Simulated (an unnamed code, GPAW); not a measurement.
# Geometry or basis: what sets the conductance of a Fe chain with CO on top of one atom

Aim: the conductance of a Fe chain with CO on top of one atom after relaxation, and whether geometry, basis or functional moves it most.

Program: GPAW 26.7.0 and the unnamed code. Level of theory: unnamed-code plane waves; relaxation of the junction with the lead ends held; PAW set soft_1, in the first sound run; inputs show where later runs differ. Results are calculated unless marked as measured.

### Step 1. The starting structure

The cell holds 15 atoms: 13 Fe, 1 C and 1 O. Cell: a = 9.000 Å, b = 9.000 Å, c = 29.380 Å, α = 90.0°, β = 90.0°, γ = 90.0°. Regions: left lead, 6 atoms (6 Fe); channel, 3 atoms (1 Fe, 1 C and 1 O); right lead, 6 atoms (6 Fe). Vacuum lies along a and b. The structure is stacked along c, and the current runs across the ab planes.

### Step 2. Relaxation

Transmission follows bond lengths closely, so the atoms between the held lead ends are relaxed first, from a slightly shaken start that lets symmetry break.

Contents of input.yaml:

```yaml
crystal:
  lattice:
    - [9.0, 0.0, 0.0]
    - [0.0, 9.0, 0.0]
    - [0.0, 0.0, 29.38]
  atoms:
    - { symbol: Fe, position: [0.5, 0.5, 0.0384615385], spin: 3.0 }
    - { symbol: Fe, position: [0.5, 0.5, 0.1153846154], spin: 3.0 }
    - { symbol: Fe, position: [0.5, 0.5, 0.1923076923], spin: 3.0 }
    - { symbol: Fe, position: [0.5, 0.5, 0.2692307692], spin: 3.0 }
    - { symbol: Fe, position: [0.4952304233, 0.4968781743, 0.3465560977], spin: 3.0 }
    - { symbol: Fe, position: [0.4982530446, 0.501752054, 0.4239012835], spin: 3.0 }
    - { symbol: Fe, position: [0.4951882287, 0.5033902126, 0.4993917815], spin: 3.0 }
    - { symbol: C, position: [0.6853358393, 0.5024289631, 0.4994496364] }
    - { symbol: O, position: [0.80791607, 0.5007165931, 0.5003364719] }
    - { symbol: Fe, position: [0.5046442016, 0.5017761467, 0.5786187586], spin: 3.0 }
    - { symbol: Fe, position: [0.502114067, 0.4994075297, 0.6522895767], spin: 3.0 }
    - { symbol: Fe, position: [0.5, 0.5, 0.7307692308], spin: 3.0 }
    - { symbol: Fe, position: [0.5, 0.5, 0.8076923077], spin: 3.0 }
    - { symbol: Fe, position: [0.5, 0.5, 0.8846153846], spin: 3.0 }
    - { symbol: Fe, position: [0.5, 0.5, 0.9615384615], spin: 3.0 }
magnetization:
  spin_polarized: true
kpoints:
  mp_grid: { grid: [1, 1, 3] }
hamiltonian:
  xc: pbe
  pseudopotentials: { kind: paw, paw: { folder: soft_1 } }
scf:
  occupations: { method: fermi_dirac, width: 0.1 }
relax:
  f_tol: 0.03
  max_steps: 80
  constraints: [{ sites: [0, 1, 2, 3, 11, 12, 13, 14] }]
```

On the command line:

```bash
> dft run input.yaml --threads 4 --pin off --max-ram 8192MiB --backend cpu --events-out ev --progress --plain --runs-dir out
```

Numbers of over 12 decimals in the logs are rounded to 6 here.

What it wrote:

```text
Engine: dft, aarch64-unknown-linux-gnu
Pseudopotentials: kind: paw
Pseudopotential: Fe, paw, valence charge 16, recommended cutoff 420 eV (normal), soft_1/Fe.paw
Pseudopotential: C, paw, valence charge 4, recommended cutoff 420 eV (normal), soft_1/C.paw
Pseudopotential: O, paw, valence charge 6, recommended cutoff 420 eV (normal), soft_1/O.paw
Functional definition: PBE
  parameter kappa = 0.804
  parameter beta = 0.066725
  exchange = pbe_x(kappa = kappa, mu = beta*pi^2/3)
  correlation = pbe_c(beta = beta)
Crystal: 15 atoms, lattice volume = 2379.780 Å³
Basis set: ecut = 420 eV, 46463 PW (Γ), exchange–correlation on 128×128×400 points (8 copies of the dense FFT grid, shifted against one another)
Bands: 155, of which v1, the nominal top of the filled ones, is band 109 counted from 1 (108 counted from 0)
Symmetry: 1 space group operations
Space group: P1 (ITA 1), of the structure as read, at distance tolerance 1.3e-4 Å
Magnetic group: BNS 1.1 (UNI 1), of the structure as read, at distance tolerance 1.3e-4 Å
k-points: 2 of 3 (time reversal used)
Non-local potential: Fe, projectors of the file, l = 0: 3, l = 1: 2, l = 2: 3, l = 3: 1
Non-local potential: C, projectors of the file, l = 0: 2, l = 1: 2, l = 2: 1
Non-local potential: O, projectors of the file, l = 0: 2, l = 1: 2, l = 2: 1
PAW form: soft (Blöchl's): semilocal exchange-correlation on the pseudo side does not see the compensation charge
PAW one-centre angular grid: Fe, 590 points (default); XC on 64 Gauss nodes
PAW one-centre angular grid: C, 110 points (default); XC on 64 Gauss nodes
PAW one-centre angular grid: O, 110 points (default); XC on 64 Gauss nodes
Initial density: superposition of atomic densities (neutral atoms: chi_scale 0, normalization atom)
Starting moments: Σ|m| = 39 μB on 13 of 15 sites
Initial wavefunctions: pseudopotential atomic-orbital guess
Functional: x = pbe(κ = 0.804, μ = 0.219515), c = pbe(β = 0.066725)
SCF iter   1: F=—  HF=-59011.353812 eV  |F-HF|=—  |Δ(HF+E_count)|=         —  Δρ=2.39e-2 (↑2.39e-2 ↓1.82e-2)  dr2=2.74e1  dr2_m=5.04e0  M=43.061 μB ∫|m|=43.869 μB  β_m=0.30  ethr=3.10e-3  ⟨swp⟩=8.8  Hψ=2890  notcnv=0  defer=11
Mixer restart at iter 1: flushing history
preconditioner: auto → LDOS  [metal: Δε(μ)=0.010 eV  Ē_g=4.450 eV  σ=0.100 eV  W_gap=0.02  n_scr=252 (ndim 8)  ℏωp=8.1 eV  f_vac=0.738  D(μ)=38.07/eV (n_scr^D=218)]
spin=Collinear: LDOS preconditioning applied to the charge; magnetization (m = ρ↑ − ρ↓) channel mixes plain (no charge-response kernel on spin).
SCF iter   2: F=—  HF=-59015.368150 eV  |F-HF|=—  |Δ(HF+E_count)|=    4.01e0  Δρ=1.32e-2 (↑1.26e-2 ↓1.32e-2)  dr2=8.61e0  dr2_m=2.40e0  M=43.057 μB ∫|m|=43.812 μB  β_m=0.51  ethr=3.10e-3  ⟨swp⟩=3.0  Hψ=1164  notcnv=0  defer=36
SCF iter   3: F=—  HF=-59021.337412 eV  |F-HF|=—  |Δ(HF+E_count)|=    5.97e0  Δρ=3.62e-3 (↑2.87e-3 ↓3.62e-3)  dr2=3.45e-1  dr2_m=1.68e-1  M=42.319 μB ∫|m|=43.001 μB  β_m=0.58  ethr=3.10e-3  ⟨swp⟩=3.0  Hψ=1074  notcnv=0  defer=36
SCF iter   4: F=—  HF=-59022.375063 eV  |F-HF|=—  |Δ(HF+E_count)|=    1.04e0  Δρ=2.21e-3 (↑2.21e-3 ↓1.98e-3)  dr2=7.58e-2  dr2_m=6.84e-2  M=41.995 μB ∫|m|=42.662 μB  β_m=0.75  ethr=1.58e-4  ⟨swp⟩=4.0  Hψ=1254  notcnv=0  defer=33
SCF iter   5: F=—  HF=-59022.553000 eV  |F-HF|=—  |Δ(HF+E_count)|=         —  Δρ=2.53e-3 (↑1.71e-3 ↓2.53e-3)  dr2=4.25e-2  dr2_m=9.06e-2  M=41.639 μB ∫|m|=42.215 μB  β_m=0.75  ethr=3.47e-5  ⟨swp⟩=2.0  Hψ=999  notcnv=0  defer=33
SCF iter   6: F=—  HF=-59022.569578 eV  |F-HF|=—  |Δ(HF+E_count)|=   1.66e-2  Δρ=7.74e-4 (↑7.74e-4 ↓7.58e-4)  dr2=8.85e-3  dr2_m=9.97e-3  M=41.497 μB ∫|m|=42.039 μB  β_m=0.86  ethr=1.95e-5  ⟨swp⟩=2.2  Hψ=1158  notcnv=0  defer=33
SCF iter   7: F=—  HF=-59022.574859 eV  |F-HF|=—  |Δ(HF+E_count)|=   5.28e-3  Δρ=4.54e-4 (↑3.55e-4 ↓4.54e-4)  dr2=7.25e-3  dr2_m=1.04e-3  M=41.511 μB ∫|m|=42.029 μB  β_m=0.80  ethr=4.06e-6  ⟨swp⟩=2.0  Hψ=1140  notcnv=0  defer=33
SCF iter   8: F=—  HF=-59022.574340 eV  |F-HF|=—  |Δ(HF+E_count)|=   5.19e-4  Δρ=2.64e-4 (↑2.52e-4 ↓2.64e-4)  dr2=3.08e-3  dr2_m=4.70e-4  M=41.511 μB ∫|m|=42.027 μB  β_m=0.90  ethr=3.33e-6  ⟨swp⟩=2.0  Hψ=1064  notcnv=0  defer=33
SCF iter   9: F=—  HF=-59022.576153 eV  |F-HF|=—  |Δ(HF+E_count)|=   1.81e-3  Δρ=1.95e-4 (↑8.93e-5 ↓1.95e-4)  dr2=8.27e-4  dr2_m=2.16e-4  M=41.528 μB ∫|m|=42.040 μB  β_m=0.95  ethr=1.41e-6  ⟨swp⟩=2.0  Hψ=1072  notcnv=0  defer=33
SCF iter  10: F=—  HF=-59022.576948 eV  |F-HF|=—  |Δ(HF+E_count)|=   7.95e-4  Δρ=1.64e-4 (↑5.94e-5 ↓1.64e-4)  dr2=3.21e-4  dr2_m=1.60e-4  M=41.526 μB ∫|m|=42.038 μB  β_m=0.98  ethr=3.79e-7  ⟨swp⟩=2.0  Hψ=1070  notcnv=0  defer=33
SCF iter  11: F=—  HF=-59022.577538 eV  |F-HF|=—  |Δ(HF+E_count)|=   5.90e-4  Δρ=1.62e-4 (↑3.22e-5 ↓1.62e-4)  dr2=2.61e-4  dr2_m=1.39e-4  M=41.522 μB ∫|m|=42.034 μB  β_m=0.99  ethr=1.47e-7  ⟨swp⟩=2.0  Hψ=1094  notcnv=0  defer=33
SCF iter  12: F=—  HF=-59022.578442 eV  |F-HF|=—  |Δ(HF+E_count)|=   9.04e-4  Δρ=1.49e-4 (↑3.27e-5 ↓1.49e-4)  dr2=1.42e-4  dr2_m=1.28e-4  M=41.522 μB ∫|m|=42.034 μB  β_m=0.99  ethr=1.20e-7  ⟨swp⟩=2.0  Hψ=1118  notcnv=0  defer=33
SCF iter  13: F=—  HF=-59022.578983 eV  |F-HF|=—  |Δ(HF+E_count)|=   5.40e-4  Δρ=1.54e-4 (↑1.82e-5 ↓1.54e-4)  dr2=1.29e-4  dr2_m=1.35e-4  M=41.519 μB ∫|m|=42.032 μB  β_m=1.00  ethr=6.51e-8  ⟨swp⟩=2.0  Hψ=1070  notcnv=0  defer=33
SCF iter  14: F=—  HF=-59022.579720 eV  |F-HF|=—  |Δ(HF+E_count)|=   7.37e-4  Δρ=1.58e-4 (↑1.16e-5 ↓1.58e-4)  dr2=1.22e-4  dr2_m=1.42e-4  M=41.518 μB ∫|m|=42.031 μB  β_m=0.98  ethr=5.90e-8  ⟨swp⟩=2.0  Hψ=1106  notcnv=0  defer=33
SCF iter  15: F=—  HF=-59022.580563 eV  |F-HF|=—  |Δ(HF+E_count)|=   8.44e-4  Δρ=1.57e-4 (↑1.51e-5 ↓1.57e-4)  dr2=1.21e-4  dr2_m=1.41e-4  M=41.518 μB ∫|m|=42.031 μB  β_m=1.00  ethr=5.61e-8  ⟨swp⟩=2.0  Hψ=1163  notcnv=0  defer=33
SCF iter  16: F=—  HF=-59022.581127 eV  |F-HF|=—  |Δ(HF+E_count)|=   5.64e-4  Δρ=1.58e-4 (↑1.99e-5 ↓1.58e-4)  dr2=1.34e-4  dr2_m=1.41e-4  M=41.516 μB ∫|m|=42.030 μB  β_m=0.29  ethr=5.56e-8  ⟨swp⟩=2.0  Hψ=1083  notcnv=0  defer=33
SCF iter  17: F=—  HF=-59022.581491 eV  |F-HF|=—  |Δ(HF+E_count)|=   3.63e-4  Δρ=1.55e-4 (↑8.37e-6 ↓1.55e-4)  dr2=9.68e-5  dr2_m=1.39e-4  M=41.517 μB ∫|m|=42.031 μB  β_m=0.26  ethr=5.56e-8  ⟨swp⟩=2.0  Hψ=979  notcnv=0  defer=33
SCF iter  18: F=-59022.582747 eV  HF=-59022.582592 eV  |F-HF|=1.55e-4  |Δ(HF+E_count)|=   1.10e-3  Δρ=1.32e-4 (↑7.23e-6 ↓1.32e-4)  dr2=8.66e-5  dr2_m=1.02e-4  M=41.514 μB ∫|m|=42.028 μB  β_m=1.00  ethr=4.44e-8  ⟨swp⟩=2.5  Hψ=1123  notcnv=0  defer=33
[...]
relax step  12: F+E_penalty+E_count = -59023.32524758 eV  Δ(F+E_penalty+E_count) = -3.333e-4 eV  max|allowed force component| = 2.823e-2 eV/Å  Δτ_max = 0.0349 Å  (16 SCF iters, accepted)
SCF iter   1: F=—  HF=-59023.307221 eV  |F-HF|=—  |Δ(HF+E_count)|=         —  Δρ=1.53e-3 (↑9.51e-4 ↓1.53e-3)  dr2=3.74e-2  dr2_m=2.30e-2  M=41.246 μB ∫|m|=42.397 μB  β_m=0.30  ethr=1.08e-4  ⟨swp⟩=4.0  Hψ=1787  notcnv=0  defer=26
preconditioner: auto → LDOS  [metal: Δε(μ)=0.022 eV  Ē_g=4.280 eV  σ=0.100 eV  W_gap=0.05  n_scr=252 (ndim 8)  ℏωp=8.1 eV  f_vac=0.761  D(μ)=28.10/eV (n_scr^D=128)]
spin=Collinear: LDOS preconditioning applied to the charge; magnetization (m = ρ↑ − ρ↓) channel mixes plain (no charge-response kernel on spin).
SCF iter   2: F=—  HF=-59023.314052 eV  |F-HF|=—  |Δ(HF+E_count)|=   6.83e-3  Δρ=1.04e-3 (↑6.57e-4 ↓1.04e-3)  dr2=1.15e-2  dr2_m=1.13e-2  M=41.249 μB ∫|m|=42.404 μB  β_m=0.55  ethr=1.71e-5  ⟨swp⟩=1.8  Hψ=816  notcnv=0  defer=26
SCF iter   3: F=—  HF=-59023.324635 eV  |F-HF|=—  |Δ(HF+E_count)|=   1.06e-2  Δρ=2.13e-4 (↑1.72e-4 ↓2.13e-4)  dr2=1.13e-3  dr2_m=5.70e-4  M=41.255 μB ∫|m|=42.408 μB  β_m=0.60  ethr=5.25e-6  ⟨swp⟩=2.0  Hψ=1106  notcnv=0  defer=26
SCF iter   4: F=—  HF=-59023.325298 eV  |F-HF|=—  |Δ(HF+E_count)|=   6.63e-4  Δρ=8.38e-5 (↑5.06e-5 ↓8.38e-5)  dr2=2.33e-4  dr2_m=5.61e-5  M=41.258 μB ∫|m|=42.412 μB  β_m=0.64  ethr=5.17e-7  ⟨swp⟩=2.0  Hψ=1042  notcnv=0  defer=26
SCF iter   5: F=—  HF=-59023.325413 eV  |F-HF|=—  |Δ(HF+E_count)|=   1.15e-4  Δρ=3.63e-5 (↑3.40e-5 ↓3.63e-5)  dr2=4.38e-5  dr2_m=1.29e-5  M=41.258 μB ∫|m|=42.413 μB  β_m=0.69  ethr=1.07e-7  ⟨swp⟩=2.0  Hψ=1002  notcnv=0  defer=26
SCF iter   6: F=—  HF=-59023.325401 eV  |F-HF|=—  |Δ(HF+E_count)|=   1.13e-5  Δρ=2.04e-5 (↑1.04e-5 ↓2.04e-5)  dr2=4.34e-6  dr2_m=3.95e-6  M=41.259 μB ∫|m|=42.414 μB  β_m=0.84  ethr=2.01e-8  ⟨swp⟩=2.0  Hψ=1015  notcnv=0  defer=26
SCF iter   7: F=—  HF=-59023.325414 eV  |F-HF|=—  |Δ(HF+E_count)|=   1.25e-5  Δρ=1.02e-5 (↑7.11e-6 ↓1.02e-5)  dr2=3.40e-6  dr2_m=7.09e-7  M=41.259 μB ∫|m|=42.414 μB  β_m=0.87  ethr=1.99e-9  ⟨swp⟩=3.0  Hψ=1146  notcnv=0  defer=26
SCF iter   8: F=—  HF=-59023.325415 eV  |F-HF|=—  |Δ(HF+E_count)|=   1.61e-6  Δρ=7.70e-6 (↑4.27e-6 ↓7.70e-6)  dr2=1.62e-6  dr2_m=2.96e-7  M=41.260 μB ∫|m|=42.414 μB  β_m=0.94  ethr=1.56e-9  ⟨swp⟩=2.0  Hψ=1087  notcnv=0  defer=26
SCF iter   9: F=—  HF=-59023.325416 eV  |F-HF|=—  |Δ(HF+E_count)|=   9.26e-7  Δρ=5.89e-6 (↑2.56e-6 ↓5.89e-6)  dr2=8.38e-7  dr2_m=1.64e-7  M=41.260 μB ∫|m|=42.414 μB  β_m=0.97  ethr=7.45e-10  ⟨swp⟩=2.0  Hψ=1061  notcnv=0  defer=26
SCF iter  10: F=—  HF=-59023.325417 eV  |F-HF|=—  |Δ(HF+E_count)|=   5.06e-7  Δρ=3.50e-6 (↑1.18e-6 ↓3.50e-6)  dr2=2.85e-7  dr2_m=6.35e-8  M=41.260 μB ∫|m|=42.414 μB  β_m=0.98  ethr=3.85e-10  ⟨swp⟩=2.0  Hψ=1063  notcnv=0  defer=26
SCF iter  11: F=—  HF=-59023.325417 eV  |F-HF|=—  |Δ(HF+E_count)|=   3.70e-7  Δρ=2.56e-6 (↑1.12e-6 ↓2.56e-6)  dr2=1.52e-7  dr2_m=3.76e-8  M=41.260 μB ∫|m|=42.414 μB  β_m=0.99  ethr=1.31e-10  ⟨swp⟩=2.5  Hψ=1115  notcnv=0  defer=26
SCF iter  12: F=—  HF=-59023.325417 eV  |F-HF|=—  |Δ(HF+E_count)|=   1.31e-7  Δρ=1.72e-6 (↑8.37e-7 ↓1.72e-6)  dr2=5.16e-8  dr2_m=1.68e-8  M=41.260 μB ∫|m|=42.414 μB  β_m=1.00  ethr=6.98e-11  ⟨swp⟩=2.0  Hψ=1108  notcnv=0  defer=26
SCF iter  13: F=—  HF=-59023.325418 eV  |F-HF|=—  |Δ(HF+E_count)|=   7.71e-8  Δρ=1.40e-6 (↑4.72e-7 ↓1.40e-6)  dr2=4.03e-8  dr2_m=9.59e-9  M=41.260 μB ∫|m|=42.414 μB  β_m=1.00  ethr=2.37e-11  ⟨swp⟩=2.0  Hψ=1110  notcnv=0  defer=26
SCF iter  14: F=—  HF=-59023.325418 eV  |F-HF|=—  |Δ(HF+E_count)|=   5.38e-8  Δρ=1.09e-6 (↑6.48e-7 ↓1.09e-6)  dr2=3.06e-8  dr2_m=5.16e-9  M=41.260 μB ∫|m|=42.414 μB  β_m=1.00  ethr=1.85e-11  ⟨swp⟩=2.0  Hψ=1107  notcnv=0  defer=26
SCF iter  15: F=—  HF=-59023.325418 eV  |F-HF|=—  |Δ(HF+E_count)|=   3.23e-8  Δρ=1.83e-6 (↑6.87e-7 ↓1.83e-6)  dr2=1.93e-7  dr2_m=1.12e-8  M=41.260 μB ∫|m|=42.414 μB  β_m=1.00  ethr=1.40e-11  ⟨swp⟩=2.0  Hψ=1117  notcnv=0  defer=26
SCF iter  16: F=-59023.325418 eV  HF=-59023.325418 eV  |F-HF|=2.00e-8  |Δ(HF+E_count)|=   1.13e-8  Δρ=7.64e-7 (↑2.06e-7 ↓7.64e-7)  dr2=2.17e-8  dr2_m=2.49e-9  M=41.260 μB ∫|m|=42.414 μB  ethr=1.40e-11  ⟨swp⟩=1.5  Hψ=1705  notcnv=0
SCF 13 converged in 16 iterations: F = -59023.325418 eV  dr2 = 2.17e-8
relax step  13: F+E_penalty+E_count = -59023.32541758 eV  Δ(F+E_penalty+E_count) = -1.700e-4 eV  max|allowed force component| = 1.943e-2 eV/Å  Δτ_max = 0.0422 Å  (16 SCF iters, accepted)
SCF converged after 16 iterations
Magnetization: 41.2596 μB (129.6298 up, 88.3702 down)
Absolute magnetization: 42.4167 μB (∫|ρ↑−ρ↓|, with the PAW one-centre terms)
Spin contamination: 0.4773 ħ² per cell (⟨S²⟩ above its minimum at these occupations)
Per-site moments (μB) at R_I (Å): [(2.962395, 0.932250), (2.949651, 0.932250), (2.963387, 0.932250), (3.022530, 0.932250), (2.913322, 0.901904), (2.812981, 0.901904), (1.709725, 0.712248), (-0.048162, 0.493629), (-0.049440, 0.493629), (2.793329, 0.900732), (2.899409, 0.900732), (3.017614, 0.932250), (2.964199, 0.932250), (2.949343, 0.932250), (2.961977, 0.932250)]
Free energy (F): -59023.325418 eV
Harris-Foulkes:  -59023.325418 eV  (|F-HF|=2.00e-8)
Internal energy: -59022.415526 eV  (E = F + TS)
E sigma→0 (E₀):  -59022.870472 eV
Entropy (-TS):   -0.909891 eV (-60.659 meV/atom)
Fermi energy:    -2.378960 eV
--- Per-component energies (eV) ---
  E_band       = -7238.535875
  E_kinetic    = 4499.180362
  E_local      = -85104.680638  (includes V_loc(G=0)·N_el)
  E_nonlocal   = 3959.261214
  E_hartree    = 37870.279255
  E_xc         = -1493.559924
  E_vxc        = -1909.213627  (∫ρ·V_xc dr)
  E_paw        = -18311.215598  (= ΣΔE_a)
  E_vpaw       = -4423.630966  (= ΣTr[D̂ρ^β])
  E_aug_tail   = -0.012666  (compensation charges beyond the density's cutoff)
  E_ewald      = -441.667531
  E_smearing   = -0.909891  (= −TS)
  E_closure    = -0.000000  (closes the sum)
  Σ components = -59023.325418   (vs F -59023.325418, Δ=0.00e0)
--- Forces (eV/Å), atoms counted from 1 ---
  atom   1  Fe    -0.00068733     0.00003252    -0.13329745
  atom   2  Fe     0.00995218     0.00007094    -0.10096262
  atom   3  Fe    -0.01848481    -0.00015449     0.68318144
  atom   4  Fe     0.00965361     0.00032426     0.13206598
  atom   5  Fe     0.00123073    -0.00010463     0.00172430
  atom   6  Fe    -0.00056760     0.00018543     0.00443719
  atom   7  Fe     0.00850076     0.00153274     0.00799215
  atom   8  C     -0.01943438    -0.00444764    -0.01552224
  atom   9  O      0.01014645     0.00184921     0.01163174
  atom  10  Fe    -0.00929642     0.00061765     0.00294279
  atom  11  Fe     0.00957359     0.00008377    -0.00895679
  atom  12  Fe     0.00808763     0.00005422    -0.16540807
  atom  13  Fe    -0.01983676    -0.00014560    -0.63456898
  atom  14  Fe     0.01110717     0.00013375     0.07187311
  atom  15  Fe     0.00011191    -0.00003206     0.14286102
  max |Σ_I F_I| component: 5.68e-5 eV/Å
--- Relaxed structure (13 steps of the walk, 13 accepted, 0 SCFs on fresh bases) ---
  F+E_penalty+E_count = -59023.32541758 eV   max|allowed force component| = 1.943e-2 eV/Å
  atoms:
    - { symbol: Fe, position: [0.5, 0.5, 0.038462] }
    - { symbol: Fe, position: [0.5, 0.5, 0.115385] }
    - { symbol: Fe, position: [0.5, 0.5, 0.192308] }
    - { symbol: Fe, position: [0.5, 0.5, 0.269231] }
    - { symbol: Fe, position: [0.482265, 0.499986, 0.359421] }
    - { symbol: Fe, position: [0.584448, 0.501267, 0.426936] }
    - { symbol: Fe, position: [0.490758, 0.500327, 0.502497] }
    - { symbol: C, position: [0.682486, 0.502650, 0.500510] }
    - { symbol: O, position: [0.815397, 0.504182, 0.499455] }
    - { symbol: Fe, position: [0.592953, 0.500919, 0.575807] }
    - { symbol: Fe, position: [0.477967, 0.499837, 0.641251] }
    - { symbol: Fe, position: [0.5, 0.5, 0.730769] }
    - { symbol: Fe, position: [0.5, 0.5, 0.807692] }
    - { symbol: Fe, position: [0.5, 0.5, 0.884615] }
    - { symbol: Fe, position: [0.5, 0.5, 0.961538] }
```

Elapsed: 16 min, on 4 threads of Arm Neoverse V2, shared host; peak memory 5.4 GiB.

Relaxation path:

| step | energy less that of the first step (eV) | largest force component (eV/Å) |
| --- | --- | --- |
| 1 | 0.0000 | 8.1916 |
| 2 | -0.2902 | 0.9610 |
| 3 | -0.3629 | 0.2700 |
| 4 | -0.4911 | 0.2912 |
| 5 | -0.5675 | 0.2898 |
| 6 | -0.7025 | 0.2913 |
| 7 | -0.7267 | 0.1673 |
| 8 | -0.7367 | 0.0499 |
| 9 | -0.7388 | 0.0487 |
| 10 | -0.7405 | 0.0484 |
| 11 | -0.7410 | 0.0373 |
| 12 | -0.7414 | 0.0282 |
| 13 | -0.7415 | 0.0194 |

The atoms that moved most (Å):

| atom | dx | dy | dz | length |
| --- | --- | --- | --- | --- |
| Fe10 | 0.795 | -0.008 | -0.083 | 0.799 |
| Fe6 | 0.776 | -0.004 | 0.089 | 0.781 |
| Fe5 | -0.117 | 0.028 | 0.378 | 0.397 |
| Fe11 | -0.217 | 0.004 | -0.324 | 0.390 |
| Fe7 | -0.040 | -0.028 | 0.091 | 0.103 |
| O9 | 0.067 | 0.031 | -0.026 | 0.079 |
| C8 | -0.026 | 0.002 | 0.031 | 0.040 |

Final coordinates:

```cif
data_structure
_symmetry_space_group_name_H-M 'P 1'
_symmetry_Int_Tables_number 1
_cell_length_a 9.0000
_cell_length_b 9.0000
_cell_length_c 29.3800
_cell_angle_alpha 90.000
_cell_angle_beta 90.000
_cell_angle_gamma 90.000
_cell_volume 2379.78
loop_
_atom_site_label
_atom_site_type_symbol
_atom_site_fract_x
_atom_site_fract_y
_atom_site_fract_z
_atom_site_occupancy
Fe1 Fe 0.50000 0.50000 0.03846 1
Fe2 Fe 0.50000 0.50000 0.11538 1
Fe3 Fe 0.50000 0.50000 0.19231 1
Fe4 Fe 0.50000 0.50000 0.26923 1
Fe5 Fe 0.48227 0.49999 0.35942 1
Fe6 Fe 0.58445 0.50127 0.42694 1
Fe7 Fe 0.49076 0.50033 0.50250 1
C8 C 0.68249 0.50265 0.50051 1
O9 O 0.81540 0.50418 0.49946 1
Fe10 Fe 0.59295 0.50092 0.57581 1
Fe11 Fe 0.47797 0.49984 0.64125 1
Fe12 Fe 0.50000 0.50000 0.73077 1
Fe13 Fe 0.50000 0.50000 0.80769 1
Fe14 Fe 0.50000 0.50000 0.88462 1
Fe15 Fe 0.50000 0.50000 0.96154 1
```

Numbers from this step:

| Item | Value |
| --- | --- |
| free energy | -59023.3254 eV |
| smearing term TS | 0.9099 eV |
| magnetization | 41.26 μB |
| absolute magnetization | 42.42 μB |
| symmetry operations | 1 |

Site moment by atom:

| atom | site moment (μB) |
| --- | --- |
| Fe1 | 2.96 |
| Fe2 | 2.95 |
| Fe3 | 2.96 |
| Fe4 | 3.02 |
| Fe5 | 2.91 |
| Fe6 | 2.81 |
| Fe7 | 1.71 |
| C8 | -0.05 |
| O9 | -0.05 |
| Fe10 | 2.79 |
| Fe11 | 2.90 |
| Fe12 | 3.02 |
| Fe13 | 2.96 |
| Fe14 | 2.95 |
| Fe15 | 2.96 |

The relaxation lowered the energy of the cell by 0.742 eV.

(Part 1 of 4 ends here.)

[Logs are printed without paths, hosts, clocks, repeated set-up lines and the standing remarks that a program may print on its own settings, such as how far it seeks lower states.]

[Hosts, paths, dates, database ids (printed as entryN), source tags and the programs' standing remarks are cut or masked in the printed files.]
